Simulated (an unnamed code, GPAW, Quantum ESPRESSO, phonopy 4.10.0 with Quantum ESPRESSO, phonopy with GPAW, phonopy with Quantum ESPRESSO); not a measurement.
# Na3Nb (Pm-3m): zone-centre modes from displaced atoms, part 3 of 3

Wanted: relaxed cell and Γ modes of Na3Nb (Pm-3m), from more than one program.

unnamed code; DFT PBEsol, scalar-relativistic, plane waves, PAW (first level; the others are named where they enter).

So far, highest optical zone-centre mode (no LO-TO term) (cm⁻¹): step 6 (reference phonons by linear response, PBEsol) 204; step 8 (force constants by phonopy, GPAW LDA) 195.

The structure was built from a prototype and need not be the compound's stable phase.

## (11) From forces to phonons, Quantum ESPRESSO PBEsol

Level of this step: DFT PBEsol, scalar-relativistic, plane waves, PseudoDojo norm-conserving pseudopotentials (phonopy 4.10.0 with Quantum ESPRESSO).

Contents of phonons.py:

```python
import numpy as np
import phonopy

ph = phonopy.load('phonopy_disp.yaml', produce_fc=False, is_nac=False)
f = np.load('forces.npy')
ph.forces = f - f.mean(axis=1, keepdims=True)
ph.produce_force_constants()
ph.symmetrize_force_constants()
ph.run_qpoints([[0, 0, 0]])
print('THz', np.round(ph.qpoints.frequencies[0], 3))
ph.set_irreps([0, 0, 0], degeneracy_tolerance=0.05)
ph.show_irreps()
```

Started as:

```sh
> python phonons.py
```

What it wrote:

```text
THz [0.    0.    0.    3.948 3.948 3.948 5.783 5.783 5.783 6.798 6.798 6.798]

-------------------------------
  Irreducible representations
-------------------------------
q-point: [0. 0. 0.]
Point group: m-3m
Point group at q-point: m-3m

Original rotation matrices:

     1         2         3         4         5         6
 --------  --------  --------  --------  --------  --------
  1  0  0  -1  0  0   0 -1  0   0  1  0  -1  0  0   1  0  0
  0  1  0   0 -1  0   1  0  0  -1  0  0   0 -1  0   0  1  0
  0  0  1   0  0 -1   0  0  1   0  0 -1   0  0  1   0  0 -1

     7         8         9        10        11        12
 --------  --------  --------  --------  --------  --------
  0  1  0   0 -1  0   1  0  0  -1  0  0   0 -1  0   0  1  0
 -1  0  0   1  0  0   0 -1  0   0  1  0  -1  0  0   1  0  0
  0  0  1   0  0 -1   0  0 -1   0  0  1   0  0 -1   0  0  1

    13        14        15        16        17        18
 --------  --------  --------  --------  --------  --------
 -1  0  0   1  0  0   0  1  0   0 -1  0   0  0  1   0  0 -1
  0  1  0   0 -1  0   1  0  0  -1  0  0   1  0  0  -1  0  0
  0  0 -1   0  0  1   0  0 -1   0  0  1   0  1  0   0 -1  0

    19        20        21        22        23        24
 --------  --------  --------  --------  --------  --------
  0  0  1   0  0 -1   0  0  1   0  0 -1   0  0  1   0  0 -1
  0 -1  0   0  1  0  -1  0  0   1  0  0   0  1  0   0 -1  0
  1  0  0  -1  0  0   0 -1  0   0  1  0  -1  0  0   1  0  0

    25        26        27        28        29        30
 --------  --------  --------  --------  --------  --------
  0  0 -1   0  0  1   0  0 -1   0  0  1   0  0 -1   0  0  1
  1  0  0  -1  0  0   0 -1  0   0  1  0  -1  0  0   1  0  0
  0 -1  0   0  1  0  -1  0  0   1  0  0   0  1  0   0 -1  0

    31        32        33        34        35        36
 --------  --------  --------  --------  --------  --------
  0  0 -1   0  0  1   0  1  0   0 -1  0   1  0  0  -1  0  0
[...]
37        38        39        40        41        42
 --------  --------  --------  --------  --------  --------
[...]
43        44        45        46        47        48
 --------  --------  --------  --------  --------  --------
[...]
Transformation matrix:

 1.000  0.000  0.000
 0.000  1.000  0.000
 0.000  0.000  1.000

Rotation matrices after transformation matrix:

     E         i        C4        S4       C4^2       sgh
 --------  --------  --------  --------  --------  --------
[...]
C4        S4       C4^2       sgh       C2        sgd
 --------  --------  --------  --------  --------  --------
[...]
C4^2       sgh       C2        sgd       C3        S6
 --------  --------  --------  --------  --------  --------
[...]
C2        sgd       C3        S6        C4        S4
 --------  --------  --------  --------  --------  --------
[...]
C3        S6        C2        sgd       C3        S6
 --------  --------  --------  --------  --------  --------
[...]
C4        S4        C3        S6        C4        S4
 --------  --------  --------  --------  --------  --------
[...]
0  1  0   0 -1  0   0  0  1   0  0 -1   0  0  1   0  0 -1
  1  0  0  -1  0  0   1  0  0  -1  0  0   0 -1  0   0  1  0

    C3        S6        C2        sgd       C3        S6
 --------  --------  --------  --------  --------  --------
  0 -1  0   0  1  0  -1  0  0   1  0  0   0 -1  0   0  1  0
  0  0  1   0  0 -1   0  0  1   0  0 -1   0  0 -1   0  0  1
 -1  0  0   1  0  0   0  1  0   0 -1  0   1  0  0  -1  0  0

    C2        sgd       C3        S6        C4        S4
 --------  --------  --------  --------  --------  --------
 -1  0  0   1  0  0   0  1  0   0 -1  0   1  0  0  -1  0  0
  0  0 -1   0  0  1   0  0 -1   0  0  1   0  0 -1   0  0  1
  0 -1  0   0  1  0  -1  0  0   1  0  0   0  1  0   0 -1  0

Character table:

  1 (  -0.000): T1u
    ( 3,   0.0) ( 3, 180.0) ( 1,   0.0) ( 1, 180.0) ( 1, 180.0) ( 1,   0.0)
    ( 1,   0.0) ( 1, 180.0) ( 1, 180.0) ( 1,   0.0) ( 1, 180.0) ( 1,   0.0)
    ( 1, 180.0) ( 1,   0.0) ( 1, 180.0) ( 1,   0.0) ( 0,   0.0) ( 0,   0.0)
    ( 1, 180.0) ( 1,   0.0) ( 0,   0.0) ( 0,   0.0) ( 1,   0.0) ( 1, 180.0)
    ( 0,   0.0) ( 0,   0.0) ( 1, 180.0) ( 1,   0.0) ( 0,   0.0) ( 0,   0.0)
    ( 1,   0.0) ( 1, 180.0) ( 0,   0.0) ( 0,   0.0) ( 1,   0.0) ( 1, 180.0)
    ( 0,   0.0) ( 0,   0.0) ( 1, 180.0) ( 1,   0.0) ( 0,   0.0) ( 0,   0.0)
    ( 1, 180.0) ( 1,   0.0) ( 0,   0.0) ( 0,   0.0) ( 1,   0.0) ( 1, 180.0)

  4 (   3.948): T1u
    ( 3,   0.0) ( 3, 180.0) ( 1,   0.0) ( 1, 180.0) ( 1, 180.0) ( 1,   0.0)
    ( 1,   0.0) ( 1, 180.0) ( 1, 180.0) ( 1,   0.0) ( 1, 180.0) ( 1,   0.0)
    ( 1, 180.0) ( 1,   0.0) ( 1, 180.0) ( 1,   0.0) ( 0,   0.0) ( 0,   0.0)
    ( 1, 180.0) ( 1,   0.0) ( 0,   0.0) ( 0,   0.0) ( 1,   0.0) ( 1, 180.0)
    ( 0,   0.0) ( 0,   0.0) ( 1, 180.0) ( 1,   0.0) ( 0,   0.0) ( 0,   0.0)
    ( 1,   0.0) ( 1, 180.0) ( 0,   0.0) ( 0,   0.0) ( 1,   0.0) ( 1, 180.0)
    ( 0,   0.0) ( 0,   0.0) ( 1, 180.0) ( 1,   0.0) ( 0,   0.0) ( 0,   0.0)
    ( 1, 180.0) ( 1,   0.0) ( 0,   0.0) ( 0,   0.0) ( 1,   0.0) ( 1, 180.0)

  7 (   5.783): T2u
[...]
10 (   6.798): T1u
    ( 3,   0.0) ( 3, 180.0) ( 1,   0.0) ( 1, 180.0) ( 1, 180.0) ( 1,   0.0)
    ( 1,   0.0) ( 1, 180.0) ( 1, 180.0) ( 1,   0.0) ( 1, 180.0) ( 1,   0.0)
    ( 1, 180.0) ( 1,   0.0) ( 1, 180.0) ( 1,   0.0) ( 0,   0.0) ( 0,   0.0)
    ( 1, 180.0) ( 1,   0.0) ( 0,   0.0) ( 0,   0.0) ( 1,   0.0) ( 1, 180.0)
    ( 0,   0.0) ( 0,   0.0) ( 1, 180.0) ( 1,   0.0) ( 0,   0.0) ( 0,   0.0)
    ( 1,   0.0) ( 1, 180.0) ( 0,   0.0) ( 0,   0.0) ( 1,   0.0) ( 1, 180.0)
    ( 0,   0.0) ( 0,   0.0) ( 1, 180.0) ( 1,   0.0) ( 0,   0.0) ( 0,   0.0)
    ( 1, 180.0) ( 1,   0.0) ( 0,   0.0) ( 0,   0.0) ( 1,   0.0) ( 1, 180.0)
```

Worked out from the results:

```
highest optical zone-centre mode (no LO-TO term) : 226.8 cm⁻¹
lowest optical zone-centre mode                  : 131.7 cm⁻¹
```

No LO-TO term; unit eigenvectors of the mass-weighted matrix. Modes at Γ, with each element's share of the kinetic energy:

```
mode  frequency (cm⁻¹)  symmetry  Nb %  Na %
   1               0.0       T1u    57    43
   2               0.0       T1u    57    43
   3               0.0       T1u    57    43
   4             131.7       T1u    37    63
   5             131.7       T1u    37    63
   6             131.7       T1u    37    63
   7             192.9       T2u     0   100
   8             192.9       T2u     0   100
   9             192.9       T2u     0   100
  10             226.7       T1u     6    94
  11             226.7       T1u     6    94
  12             226.7       T1u     6    94
```

The highest optical mode goes from 204 cm⁻¹ in the first level to 227 cm⁻¹ in the same cell.

## (12) The two compared: unnamed-code PBEsol and Quantum ESPRESSO PBEsol PseudoDojo 76

Worked out from the results:

```
root-mean-square difference : 24.74 cm⁻¹
largest difference          : 33.9 cm⁻¹
```

Optical modes, paired by symmetry label. Frequencies side by side, by row:

```
q (reciprocal lattice)  mode  unnamed PBEsol (cm⁻¹)  Quantum ESPRESSO PBEsol PseudoDojo 76 (cm⁻¹)
                 0 0 0     4                 118.6                                         131.7
                 0 0 0     5                 118.6                                         131.7
                 0 0 0     6                 118.6                                         131.7
                 0 0 0     7                   159                                         192.9
                 0 0 0     8                   159                                         192.9
                 0 0 0     9                   159                                         192.9
                 0 0 0    10                   204                                         226.7
                 0 0 0    11                   204                                         226.7
                 0 0 0    12                   204                                         226.7
```

The largest difference on the solved modes is 33.9 cm⁻¹, 17 % of the first level's highest frequency, on a mode that goes from 159 to 193 cm⁻¹. With one functional a miss of this size is no scatter between programs: it points to the potentials or settings of the second run.

## (13) The ladder

Results are set side by side.

Optical modes at the zone centre, no LO-TO term. Levels:

```
                                level  volume (Å³/atom)  highest (cm⁻¹)  median (cm⁻¹)  lowest optical (cm⁻¹)  imaginary modes  CPU time (s)
                       unnamed PBEsol             25.52             204            159                  118.6                0            70
                         GPAW LDA 600             25.52           194.9          152.7                  117.7                0             –
Quantum ESPRESSO PBEsol PseudoDojo 76             25.52           226.8          192.9                  131.7                0             –
```

The highest mode spans 194.9 to 226.8 cm⁻¹ over the rows.

## (14) Summary of results

| Property | Result |
| --- | --- |
| space group after relaxation | Pm-3m |
| volume per atom | 25.5 Å³ |
| highest and lowest optical mode, unnamed-code PBEsol | 204 and 119 cm⁻¹ |
| highest and lowest optical mode, GPAW LDA 600 | 195 and 118 cm⁻¹ |
| highest and lowest optical mode, Quantum ESPRESSO PBEsol PseudoDojo 76 | 227 and 132 cm⁻¹ |
| highest optical zone-centre mode (no LO-TO term) (first level) | 204.0 cm⁻¹ |

With unnamed-code PBEsol the optical modes of Na3Nb at the zone centre run from 119 to 204 cm⁻¹, so it is stable at Γ. In the first level's cell, GPAW LDA 600 misses unnamed-code PBEsol by 3.1 %, and Quantum ESPRESSO PBEsol PseudoDojo 76, the farthest of those kept, misses it by 12 % of its highest frequency (root mean square). GPAW LDA 600 and Quantum ESPRESSO PBEsol PseudoDojo 76 stand 15 % apart by the same measure. Run on this crystal but set aside and not shown: CP2K PBEsol DZVP-MOLOPT-SR-GTH (Gaussian sets with semicore s-block shells gave wrong forces in tests; it missed the first level by 362 % in the root mean square). No row of the table has an imaginary mode at the zone centre; other wavevectors were not solved. These are harmonic frequencies at zero temperature: anharmonic shifts and linewidths and thermal expansion are left out. In a metal the frequencies hang on the k mesh and the smearing, most of all near Kohn anomalies. The structure is a hypothetical one, built on a prototype. The electrons are smeared by 0.1 eV in the forces, which acts like an electron temperature; in a metal or semimetal, modes can move by several per cent with it and with the k mesh.

Wall times in the study that this comes from, which may hold more runs than are used here (PBEsol, Na3Nb, 4 atoms), all on 2 threads of Intel Xeon 6975P-C (Granite Rapids), shared host:

| program | run | k-mesh | cutoff | basis | supercell | runs | wall time |
| --- | --- | --- | --- | --- | --- | --- | --- |
| unnamed code | SCF | 4×4×4 | 420 eV | – | – | 1 | 0.89 s |
| unnamed code | cell relaxation | 8×8×8 | 420 eV | – | – | 3 | 3.4 to 11 s each |
| unnamed code | DFPT phonons | 8×8×8 | 420 eV | – | – | 1 | 37 s |

[Host names and launcher messages were left out of these logs when they were recorded.]

[Logs are printed without paths, hosts, clocks, repeated set-up lines and the standing remarks that a program may print on its own settings, such as how far it seeks lower states.]

[Hosts, paths, dates, database ids (printed as entryN), source tags and the programs' standing remarks are cut or masked in the printed files.]

[This study's Quantum ESPRESSO runs used version 7.5.]
